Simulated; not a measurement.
## BiP (model cell, started as CsCl type): phonon inputs changed

Wanted: the effect of changed and faulty phonon settings on BiP (model cell, started as CsCl type).

Method: DFT PBEsol, scalar-relativistic, plane waves, PAW.

The structure was built from a prototype and need not be the compound's stable phase.

### Step 1. Set-up

The structure is cubic, space group Pm-3m (No. 221). The conventional cell has a = 3.527 Å, b = 3.527 Å, c = 3.527 Å, α = 90.00°, β = 90.00°, γ = 90.00°. Nearest to Bi lie 8 P at 3.05 Å. P has 8 Bi at 3.05 Å nearest. Farther neighbours are not listed.

### Step 2. Modes at Γ

The cell comes from relaxations at this level that are not shown. The zone centre comes first: it holds the modes that light can see, as far as symmetry allows. No field response is asked, since the mesh shows no gap.

input.yaml

```yaml
crystal:
  lattice:
    - [3.5274518236, 0.0, 0.0]
    - [0.0, 3.5274518236, 0.0]
    - [0.0, 0.0, 3.5274518236]
  atoms:
    - { symbol: Bi, position: [0.0, 0.0, 0.0] }
    - { symbol: P, position: [0.5, 0.5, 0.5] }
kpoints:
  mp_grid: { grid: [12, 12, 12] }
hamiltonian:
  xc: pbesol
scf:
  occupations: { method: methfessel_paxton, width: 0.2 }
output:
  eigenvalues: true
phonons:
  method: dfpt
```

Started as:

```
dft run input.yaml --threads 4 --pin off --max-ram 7168MiB --backend cpu --events-out ev --progress --plain --runs-dir out
```

Numbers of over 12 decimals in the logs are rounded to 6 here.

The log of the run:

```text
Engine: dft, aarch64-unknown-linux-gnu
Pseudopotentials: kind: paw
Pseudopotential: Bi, paw, valence charge 15, recommended cutoff 420 eV (normal), Bi.paw
Pseudopotential: P, paw, valence charge 5, recommended cutoff 420 eV (normal), P.paw
Functional definition: PBEsol
  exchange = pbesol_x
  correlation = pbesol_c
Crystal: 2 atoms, lattice volume = 43.892 Å³
Basis set: ecut = 420 eV, 847 PW (Γ), exchange–correlation on 48×48×48 points (8 copies of the dense FFT grid, shifted against one another)
Bands: 14, of which v1, the nominal top of the filled ones, is band 10 counted from 1 (9 counted from 0)
Symmetry: 48 space group operations
k-points: 196 of 1728 (irreducible under 8 space group operations, time reversal used)
Non-local potential: Bi, projectors of the file, l = 0: 2, l = 1: 2, l = 2: 2, l = 3: 2
Non-local potential: P, projectors of the file, l = 0: 2, l = 1: 2, l = 2: 2
PAW form: soft (Blöchl's): semilocal exchange-correlation on the pseudo side does not see the compensation charge
PAW frozen core: Bi, regenerated for the run's functional, and the local potential with it (the file was generated under x = pbe(κ = 0.804, μ = 0.219515), c = pbe(β = 0.066725))
PAW frozen core: P, regenerated for the run's functional, and the local potential with it (the file was generated under x = pbe(κ = 0.804, μ = 0.219515), c = pbe(β = 0.066725))
PAW one-centre angular grid: Bi, 590 points (default); XC on 64 Gauss nodes
PAW one-centre angular grid: P, 110 points (default); XC on 64 Gauss nodes
Initial density: superposition of atomic densities (neutral atoms: chi_scale 0, normalization atom), corrected by the library's trained network
Initial wavefunctions: pseudopotential atomic-orbital guess
Functional: x = pbesol(κ = 0.804, μ = 0.123457), c = pbesol(β = 0.046)
SCF iter   1: F=—  HF=-12981.349122 eV  |F-HF|=—  |Δ(HF+E_count)|=         —  Δρ=7.00e-3  dr2=4.93e-2  ethr=1.77e-3  ⟨swp⟩=5.4  Hψ=15056  notcnv=0
preconditioner: auto → none  [metal: Δε(μ)=0.025 eV  Ē_g=18.282 eV  σ=0.200 eV  W_gap=0.10  n_scr=6 (ndim 8)  ℏωp=25.1 eV  f_vac=0.000  D(μ)=1.24/eV (n_scr^D=6)  sad-step TF]
SCF iter   2: F=—  HF=-12981.342998 eV  |F-HF|=—  |Δ(HF+E_count)|=   6.12e-3  S|Δr|=    0.00e0  Δρ=5.61e-3  dr2=3.22e-2  ethr=2.46e-4  ⟨swp⟩=1.2  Hψ=4371  notcnv=0
SCF iter   3: F=—  HF=-12981.336239 eV  |F-HF|=—  |Δ(HF+E_count)|=   6.76e-3  S|Δr|=    0.00e0  Δρ=2.37e-3  dr2=6.07e-3  ethr=1.61e-4  ⟨swp⟩=1.1  Hψ=2776  notcnv=0
SCF iter   4: F=—  HF=-12981.335014 eV  |F-HF|=—  |Δ(HF+E_count)|=   1.22e-3  S|Δr|=    0.00e0  Δρ=1.12e-3  dr2=4.78e-4  ethr=3.03e-5  ⟨swp⟩=2.8  Hψ=4623  notcnv=0
SCF iter   5: F=—  HF=-12981.334734 eV  |F-HF|=—  |Δ(HF+E_count)|=   2.81e-4  S|Δr|=    0.00e0  Δρ=1.03e-4  dr2=1.67e-6  ethr=2.39e-6  ⟨swp⟩=2.0  Hψ=4626  notcnv=0
SCF iter   6: F=—  HF=-12981.334726 eV  |F-HF|=—  |Δ(HF+E_count)|=   7.27e-6  S|Δr|=    0.00e0  Δρ=1.75e-5  dr2=1.16e-7  ethr=8.33e-9  ⟨swp⟩=2.3  Hψ=4326  notcnv=0
SCF iter   7: F=—  HF=-12981.334726 eV  |F-HF|=—  |Δ(HF+E_count)|=   2.42e-8  S|Δr|=    0.00e0  Δρ=1.38e-6  dr2=5.09e-10  ethr=5.80e-10  ⟨swp⟩=2.0  Hψ=4818  notcnv=0
SCF iter   8: F=—  HF=-12981.334726 eV  |F-HF|=—  |Δ(HF+E_count)|=  5.22e-10  S|Δr|=    0.00e0  Δρ=3.21e-7  dr2=4.88e-11  ethr=2.54e-12  ⟨swp⟩=2.2  Hψ=4900  notcnv=0
SCF iter   9: F=-12981.334726 eV  HF=-12981.334726 eV  |F-HF|=9.09e-12  |Δ(HF+E_count)|=  7.82e-11  S|Δr|=    0.00e0  Δρ=4.95e-8  dr2=8.98e-13  ethr=1.00e-12  ⟨swp⟩=8.7  Hψ=15698  notcnv=0
SCF 1 converged in 9 iterations: F = -12981.334726 eV  dr2 = 8.98e-13
  greatest PAW one-centre occupation: 0.989 electrons in one spin orbital (limit 2), on the Bi atom at site 0 (counted from 0), in its partial waves of l = 2
DFPT response loops at Γ: preconditioner auto → Kerker (q_TF=auto, 2.393 Å⁻¹) (partly filled bands, converged f_vac=0.000); β = 1.00, the filter's whole step (`scf.mixing.beta` (0.50) is not read by the response loops under this deck's `scf.mixing.preconditioner`; to damp them name `kerker` or `kerker_dos`, under which they read `scf.mixing.beta`, and type it under 1.00, their step now; both keys bind the ground state too); Broyden in place of MSR1
SCF converged after 9 iterations
Stability not checked: this state was not tested for a lower state beside it, because cold or Methfessel-Paxton smearing, or corrected tetrahedra, fill the levels in a way that the test cannot read (fill_not_monotonic; see scf.lower_state_search)
Free energy (F): -12981.334726 eV
Harris-Foulkes:  -12981.334726 eV  (|F-HF|=9.09e-12)
Internal energy: -12981.335331 eV  (E = F + TS)
E sigma→0 (E₀):  -12981.334877 eV
Entropy (-TS):   0.000604 eV (0.302 meV/atom)
Fermi energy:    11.789571 eV
--- Per-component energies (eV) ---
  E_band       = -51.461007
  E_kinetic    = 371.147923
  E_local      = -1443.443672  (includes V_loc(G=0)·N_el)
  E_nonlocal   = 597.465665
  E_hartree    = 461.758784
  E_xc         = -211.481373
  E_vxc        = -205.081061  (∫ρ·V_xc dr)
  E_paw        = -11063.605274  (= ΣΔE_a)
  E_vpaw       = -295.067002  (= ΣTr[D̂ρ^β])
  E_aug_tail   = -0.000453  (compensation charges beyond the density's cutoff)
  E_ewald      = -1693.312780
  E_core_change = 0.135848  (= ΣΔE_core)
  E_smearing   = 0.000604  (= −TS)
  E_closure    = 0.000000  (closes the sum)
  Σ components = -12981.334726   (vs F -12981.334726, Δ=0.00e0)
--- Band table (eV; the first three rows and the last of 196) ---
  k-point 0: bands = [... 6 lower, 5.3489, 9.7854, 9.7854, 9.7854, 15.4563, 15.4563, 18.1085, 18.1085]
  k-point 1: bands = [... 6 lower, 5.1112, 9.7260, 9.8703, 9.8703, 15.5152, 15.8594, 17.7404, 17.8264]
  k-point 2: bands = [... 6 lower, 4.4478, 9.6999, 10.1219, 10.1219, 15.6902, 16.0611, 17.0850, 17.0850]
  k-point 195: bands = [... 6 lower, 3.2579, 9.0156, 9.0156, 9.0156, 9.0329, 9.0329, 9.0329, 27.2553]
--- Phonons (Γ-DFPT): 2 representative perturbations + reference, on 196 of 1728 k-points (Σ response iterations 5) ---
  k mesh reduced under 8 symmetry operations, with k and −k counted as one. Each operation leaves every solved perturbation unchanged. A smaller set is not used because it would not reduce the number of displacements times k-points to solve
  ASR residual: 1.080e-4 → 0.000e0 eV/Å²; symmetrization residual: 7.596e-6 eV/Å²
  ASR residual per site (eV/Å²): 1.08e-4 3.52e-5
  Γ frequencies (cm⁻¹): -63.34 -63.34 -63.34 0.00 0.00 0.00
  non-analytic LO–TO correction: not included (Born effective charges unavailable; polar crystals: no LO–TO splitting at Γ)
```

Run time: 5.9 s. Hardware: 4 threads of Arm Neoverse V2, shared host; peak memory 0.66 GiB; 21 s of CPU time.

Numbers from this step:

* volume per atom: 21.95 Å³
* gap on the k-mesh: 0 eV
* sum-rule residual before enforcement: 1.08e-4 eV/Å²
* point group: m-3m
* highest optical mode at the zone centre (no LO-TO term): -63.34 cm⁻¹
* lowest optical zone-centre mode: -63.34 cm⁻¹

Patterns of degenerate modes are one choice out of their space. The modes at Γ (shares of kinetic energy by element, %) (negative means imaginary):

| mode | frequency (cm⁻¹) | symmetry | Bi % | P % |
| --- | --- | --- | --- | --- |
| 1 | -63.3 | T1u | 13 | 87 |
| 2 | -63.3 | T1u | 13 | 87 |
| 3 | -63.3 | T1u | 13 | 87 |
| 4 | 0.0 | acoustic | 87 | 13 |
| 5 | 0.0 | acoustic | 87 | 13 |
| 6 | 0.0 | acoustic | 87 | 13 |

Displacements in mode 2 (-63.3 cm⁻¹), the largest set to 1:
```
Bi1  0.00 -0.15  0.00
P2   0.00  1.00  0.00
```

Before it was imposed, the acoustic sum rule was missed by 1.1e-4 eV/Å². Small misses are needed for a sound result but don't prove that mesh and cutoff are converged. The lowest optical mode is imaginary, 63.3i cm⁻¹, so the energy falls along it.

### Step 3. The dispersion

Stability and thermal properties need the whole zone. Linear response on a 4×4×4 q mesh gives force constants as far as a supercell of that size would.

Changes to input.yaml since step 2:

```diff
@@ -18 +18,8 @@
   method: dfpt
+  qmesh: [4, 4, 4]
+  temperatures: { t_max: 1000, t_step: 50 }
+  qpath:
+    path:
+      - [[0.0, 0.0, 0.0], [0.0, 0.5, 0.0], [0.5, 0.5, 0.0], [0.0, 0.0, 0.0], [0.5, 0.5, 0.5], [0.0, 0.5, 0.0]]
+      - [[0.5, 0.5, 0.5], [0.5, 0.5, 0.0]]
+    npoints: 10
```

The log of the run:

```text
[...]
Crystal: 2 atoms, lattice volume = 43.892 Å³
Basis set: ecut = 420 eV, 847 PW (Γ), exchange–correlation on 48×48×48 points (8 copies of the dense FFT grid, shifted against one another)
Bands: 14, of which v1, the nominal top of the filled ones, is band 10 counted from 1 (9 counted from 0)
Symmetry: 48 space group operations
k-points: 84 of 1728
[...]
SCF iter   1: F=—  HF=-12981.349184 eV  |F-HF|=—  |Δ(HF+E_count)|=         —  Δρ=6.99e-3  dr2=4.91e-2  ethr=1.77e-3  ⟨swp⟩=5.4  Hψ=6481  notcnv=0
[...]
SCF iter   9: F=-12981.334726 eV  HF=-12981.334726 eV  |F-HF|=3.64e-12  |Δ(HF+E_count)|=  6.18e-11  S|Δr|=    0.00e0  Δρ=5.69e-8  dr2=1.45e-12  ethr=1.00e-12  ⟨swp⟩=9.0  Hψ=6933  notcnv=0
SCF 1 converged in 9 iterations: F = -12981.334726 eV  dr2 = 1.45e-12
[...]
iter 1 solved again at ethr=1.17e-7 eV; its pass at ethr=3.10e-3 eV (dr2=2.33e-5 eV) is discarded
SCF iter   1: F=—  HF=-12981.334713 eV  |F-HF|=—  |Δ(HF+E_count)|=         —  Δρ=3.84e-7  dr2=8.55e-11  ethr=1.17e-7  ⟨swp⟩=4.2  Hψ=10723  notcnv=0
eigensolver tolerance schedule: the retry pair's looser diagonalisation over-reported the residual by 273083.63 of it (diagonalisation noise at an unbounded share of the residual, at the tolerance the schedule requests for it); recorded, not acted on — ethr = c·dr2/N_el stays at c = 1.0e-1
[...]
SCF iter   2: F=—  HF=-12981.334726 eV  |F-HF|=—  |Δ(HF+E_count)|=   1.32e-5  S|Δr|=    0.00e0  Δρ=1.98e-7  dr2=1.91e-11  ethr=1.00e-12  ⟨swp⟩=4.5  Hψ=3421  notcnv=0
SCF iter   3: F=-12981.334726 eV  HF=-12981.334726 eV  |F-HF|=5.46e-12  |Δ(HF+E_count)|=  1.49e-10  S|Δr|=    0.00e0  Δρ=1.25e-7  dr2=7.26e-12  ethr=1.00e-12  ⟨swp⟩=5.1  Hψ=3373  notcnv=0
SCF 2 converged in 3 iterations: F = -12981.334726 eV  dr2 = 7.26e-12
phonons: the bands overlap, so this run is a metal and interpolates without the dipole-dipole term. If the crystal is really an insulator or semiconductor, its LO-TO splitting is missing
NSCF: frozen V_eff on 84 k-points
WARN: eigensolver did not converge in 3 slots of this pass, the one above among them; of largest residual over every band (k=81): 1 band(s) unlocked (lowest unlocked band 13, counted from 0; max residual 1.25e-4 eV among the unlocked bands, 1.25e-4 eV over every band); of lowest unlocked band (k=80): band 13
[...]
DFPT response loops at q = (0, 0, 0) (fractional): preconditioner auto → Kerker (q_TF=auto, 2.393 Å⁻¹) (partly filled bands, converged f_vac=0.000); β = 1.00, the filter's whole step (`scf.mixing.beta` (0.50) is not read by the response loops under this deck's `scf.mixing.preconditioner`; to damp them name `kerker` or `kerker_dos`, under which they read `scf.mixing.beta`, and type it under 1.00, their step now; both keys bind the ground state too); Broyden in place of MSR1
[...]
SCF converged after 9 iterations
[...]
Free energy (F): -12981.334726 eV
[...]
Internal energy: -12981.335331 eV  (E = F + TS)
E sigma→0 (E₀):  -12981.334877 eV
Entropy (-TS):   0.000604 eV (0.302 meV/atom)
Fermi energy:    11.789571 eV
[...]
--- Band table (eV; the first three rows and the last of 84) ---
  k-point 0: bands = [... 6 lower, 5.3489, 9.7854, 9.7854, 9.7854, 15.4563, 15.4563, 18.1085, 18.1085]
  k-point 1: bands = [... 6 lower, 5.1112, 9.7260, 9.8703, 9.8703, 15.5152, 15.8594, 17.7404, 17.8264]
  k-point 2: bands = [... 6 lower, 4.4478, 9.6999, 10.1219, 10.1219, 15.6902, 16.0611, 17.0850, 17.0850]
  k-point 83: bands = [... 6 lower, 3.2579, 9.0156, 9.0156, 9.0156, 9.0329, 9.0329, 9.0329, 27.2553]
--- Phonons (Γ-DFPT): 2 representative perturbations + reference (Σ response iterations 5) ---
  ASR residual: 1.064e-4 → 0.000e0 eV/Å²; symmetrization residual: 4.365e-6 eV/Å²
  ASR residual per site (eV/Å²): 1.06e-4 4.02e-5
  Γ frequencies (cm⁻¹): -63.34 -63.34 -63.34 0.00 0.00 0.00
--- Phonons (arbitrary-q DFPT): 10 irreducible q on the 4×4×4 mesh ---
  q = [0.0000, 0.0000, 0.0000] (star 1, of the zone-centre solve; hermiticity 2.19e-5, symmetrization 4.18e-12): -63.34 -63.34 -63.34 -0.00 0.00 0.00
  q = [0.0000, 0.0000, 0.2500] (star 6, 4 solved perturbations in 1848 linear systems a pass and spin channel, the states on 588 of 1728 k-point pairs; hermiticity 3.92e-6, symmetrization 3.53e-12): -10.75 -10.75 49.82 49.82 61.54 119.05
[...]
q = [0.0000, 0.2500, -0.5000] (star 12, 6 solved perturbations on 588 of 1728 k-point pairs; hermiticity 2.26e-6, symmetrization 3.29e-8): -98.86 -30.81 52.43 80.26 101.91 155.04
[...]
sum rule: each row above includes the acoustic sum rule's correction from the zone centre's row sums; it moved no ω² by more than (0.59 cm⁻¹)²
  mesh force constants: q→R imaginary residual 5.47e-19; ASR residual 1.064e-4 → 0.000e0 eV/Å²; symmetrization residual 1.332e-15 eV/Å²
  interpolated dispersion: 62 rows × 6 modes
  density of states and harmonic sums: on the 20×20×20 q-mesh, interpolated from the force constants of a 4×4×4 supercell (no non-analytic term)
  largest difference from the sums on the solved wave vectors: F 3.94e-2 eV, S 4.41e-5 and C_V 7.80e-6 eV/K
  zero-point energy: 0.024796 eV/cell   skipped modes (ω ≤ 0): 308, of them read as no rigid motion or as one in doubt: 305 (1.070e0 modes/cell left out, lowest -141.32 cm⁻¹)   left out of the sums: 1.78e-1 of the cell's modes: C_V's classical limit lies that fraction below 3 k_B per atom; for a crystal, a wire or a layer, F and S can be off by more, and a phonons.interpolated_qmesh denser along its periods is the remedy for the sampling
```

Elapsed: 2.7 min, on 4 threads; peak memory 1.7 GiB.

This step gave:

| Property | Result |
| --- | --- |
| sum-rule residual before enforcement | 1.06e-4 eV/Å² |
| lowest frequency on the path | -141.3 cm⁻¹ |
| highest frequency on the path or at a solved wavevector | 183.8 cm⁻¹ |
| lowest mode on the q mesh (acoustic modes at Γ apart) | -141.3 cm⁻¹ |

Frequencies (cm⁻¹) solved at each irreducible wavevector; negative means imaginary. Frequencies by wavevector, by row:

| q in reciprocal lattice units | star | mode 1 | mode 2 | mode 3 | mode 4 | mode 5 | mode 6 |
| --- | --- | --- | --- | --- | --- | --- | --- |
| 0 0 0 | 1 | -63.3 | -63.3 | -63.3 | 0 | 0 | 0 |
| 0 0 0.25 | 6 | -10.8 | -10.8 | 49.8 | 49.8 | 61.5 | 119 |
| 0 0 -0.5 | 3 | 21.1 | 21.1 | 58.3 | 58.3 | 93.1 | 183.8 |
| 0 0.25 0.25 | 12 | -70.2 | -4.3 | 26.6 | 53.2 | 60.8 | 150.6 |
| 0 0.25 -0.5 | 12 | -98.9 | -30.8 | 52.4 | 80.3 | 101.9 | 155 |
| 0 -0.5 -0.5 | 3 | -141.3 | -50.3 | 64.7 | 64.7 | 93.3 | 93.3 |
| 0.25 0.25 0.25 | 8 | 50.3 | 56.6 | 56.6 | 95.8 | 114.2 | 114.2 |
| 0.25 0.25 -0.5 | 12 | 34.7 | 41.9 | 61.7 | 78.2 | 139 | 143.7 |
| 0.25 -0.5 -0.5 | 6 | 46.1 | 73.3 | 73.3 | 118.6 | 118.6 | 120 |
| -0.5 -0.5 -0.5 | 1 | 82.1 | 82.1 | 82.1 | 170.8 | 170.8 | 170.8 |

Symmetry leaves 10 wavevectors to solve. The lowest mode among them, the acoustic zeros apart, lies at q = (0, -0.5, -0.5) and is imaginary, 141.3i cm⁻¹, so the energy falls along it.

### Step 4. Test: Raman by displacements

The change under test: Raman by displacements. Against the base run the input also has a cap on SCF iterations.

input.yaml, the sections that differ from step 3:

```yaml
scf:
  occupations: { method: methfessel_paxton, width: 0.2 }
  max_iter: 70
phonons:
  method: fd
  supercell: [1, 1, 1]
  raman: true
# crystal, kpoints, hamiltonian, output: as in step 3
```

The log of the run:

```text
Error: invalid value for `phonons.raman`: set with method: fd — Raman tensors are formed of the response to a field inside a basis, which finite displacements do not solve; remove raman or use method: dfpt
```

The job ended after 0.02 s (4 threads; peak memory 0.03 GiB).

The program refused the input before any cycle.

The program's message: “Error: invalid value for `phonons.raman`: set with method: fd — Raman tensors are formed of the response to a field inside a basis, which finite displacements do not solve; remove raman or use method: …”

The fault put into the input: Raman tensors asked of finite displacements.

### Step 5. Test: Fermi-Dirac smearing 0.025 eV

The change under test: Fermi-Dirac smearing 0.025 eV. Smearing changes how the states near the Fermi level or the gap screen a displacement. Against the base run the input also has a 2×2×2 q mesh.

input.yaml, the sections that differ from step 4:

```yaml
scf:
  occupations: { method: fermi_dirac, width: 0.025 }
phonons:
  method: dfpt
  qmesh: [2, 2, 2]
  temperatures: { t_max: 1000, t_step: 50 }
  qpath:
    path:
      - [[0.0, 0.0, 0.0], [0.0, 0.5, 0.0], [0.5, 0.5, 0.0], [0.0, 0.0, 0.0], [0.5, 0.5, 0.5], [0.0, 0.5, 0.0]]
      - [[0.5, 0.5, 0.5], [0.5, 0.5, 0.0]]
    npoints: 10
# crystal, kpoints, hamiltonian, output: as in step 4
```

The log of the run:

```text
[...]
Crystal: 2 atoms, lattice volume = 43.892 Å³
Basis set: ecut = 420 eV, 847 PW (Γ), exchange–correlation on 48×48×48 points (8 copies of the dense FFT grid, shifted against one another)
Bands: 14, of which v1, the nominal top of the filled ones, is band 10 counted from 1 (9 counted from 0)
Symmetry: 48 space group operations
k-points: 84 of 1728
[...]
SCF iter   1: F=—  HF=-12981.350647 eV  |F-HF|=—  |Δ(HF+E_count)|=         —  Δρ=6.80e-3  dr2=4.62e-2  ethr=1.77e-3  ⟨swp⟩=6.6  Hψ=7118  notcnv=0
[...]
SCF iter   9: F=-12981.336702 eV  HF=-12981.336702 eV  |F-HF|=1.82e-12  |Δ(HF+E_count)|=  1.82e-12  Δρ=1.75e-8  dr2=3.38e-14  ethr=1.00e-12  ⟨swp⟩=7.6  Hψ=6414  notcnv=0
SCF 1 converged in 9 iterations: F = -12981.336702 eV  dr2 = 3.38e-14
[...]
SCF iter   8: F=-12981.336702 eV  HF=-12981.336702 eV  |F-HF|=1.82e-12  |Δ(HF+E_count)|=  3.64e-12  Δρ=1.56e-8  dr2=7.24e-14  ethr=1.00e-12  ⟨swp⟩=2.0  Hψ=3786  notcnv=0
SCF 2 converged in 8 iterations: F = -12981.336702 eV  dr2 = 7.24e-14
[...]
SCF converged after 9 iterations
Free energy (F): -12981.336702 eV
[...]
Internal energy: -12981.334835 eV  (E = F + TS)
E sigma→0 (E₀):  -12981.335769 eV
Entropy (-TS):   -0.001867 eV (-0.933 meV/atom)
Fermi energy:    11.773824 eV
[...]
--- Band table (eV; the first three rows and the last of 84) ---
  k-point 0: bands = [... 6 lower, 5.3487, 9.7853, 9.7853, 9.7853, 15.4562, 15.4562, 18.1083, 18.1083]
  k-point 1: bands = [... 6 lower, 5.1110, 9.7258, 9.8701, 9.8701, 15.5152, 15.8593, 17.7403, 17.8262]
  k-point 2: bands = [... 6 lower, 4.4476, 9.6997, 10.1217, 10.1217, 15.6901, 16.0609, 17.0848, 17.0848]
  k-point 83: bands = [... 6 lower, 3.2575, 9.0154, 9.0154, 9.0154, 9.0329, 9.0329, 9.0329, 27.2550]
[...]
ASR residual: 2.220e-5 → 0.000e0 eV/Å²; symmetrization residual: 6.357e-6 eV/Å²
  ASR residual per site (eV/Å²): 2.22e-5 2.05e-5
  Γ frequencies (cm⁻¹): -65.25 -65.25 -65.25 0.00 0.00 0.00
--- Phonons (arbitrary-q DFPT): 4 irreducible q on the 2×2×2 mesh ---
[...]
interpolated dispersion: 62 rows × 6 modes
[...]
```

Run time: 30 s. Hardware: 4 threads; peak memory 0.82 GiB.

Numbers from this step:

```yaml
sum_rule_residual_before_enforcement: 2.22e-5 eV/Å²
lowest_frequency_on_the_path: -141.7 cm⁻¹
highest_frequency_on_the_path_or_at_a_solved_wavevector: 189.5 cm⁻¹
highest_optical_mode_at_the_zone_centre_no_lo_to_term: -65.25 cm⁻¹
lowest_optical_zone_centre_mode: -65.25 cm⁻¹
lowest_mode_on_the_q_mesh_acoustic_modes_at_gamma_apart: -141.7 cm⁻¹
```

Frequencies (cm⁻¹) solved at each irreducible wavevector; negative means imaginary. Frequencies by wavevector, by row:

| q in reciprocal lattice units | star | mode 1 | mode 2 | mode 3 | mode 4 | mode 5 | mode 6 |
| --- | --- | --- | --- | --- | --- | --- | --- |
| 0 0 0 | 1 | -65.2 | -65.2 | -65.2 | 0 | 0 | 0 |
| 0 0 -0.5 | 3 | 17.9 | 17.9 | 53 | 53 | 96.3 | 184.1 |
| 0 -0.5 -0.5 | 3 | -141.7 | -53.3 | 64 | 64 | 90.8 | 90.8 |
| -0.5 -0.5 -0.5 | 1 | 82.3 | 82.3 | 82.3 | 189.5 | 189.5 | 189.5 |

Patterns of degenerate modes are one choice out of their space. The modes at Γ (shares of kinetic energy by element, %) (negative means imaginary):

| mode | frequency (cm⁻¹) | symmetry | Bi % | P % |
| --- | --- | --- | --- | --- |
| 1 | -65.2 | T1u | 13 | 87 |
| 2 | -65.2 | T1u | 13 | 87 |
| 3 | -65.2 | T1u | 13 | 87 |
| 4 | 0.0 | acoustic | 87 | 13 |
| 5 | 0.0 | acoustic | 87 | 13 |
| 6 | 0.0 | acoustic | 87 | 13 |

With Fermi-Dirac smearing 0.025 eV the modes at Γ move by up to 1.9 cm⁻¹.

[end of part 1 of 2]

[Logs are printed without paths, hosts, clocks, repeated set-up lines and the standing remarks that a program may print on its own settings, such as how far it seeks lower states.]

[Hosts, paths, dates, database ids (printed as entryN), source tags and the programs' standing remarks are cut or masked in the printed files.]
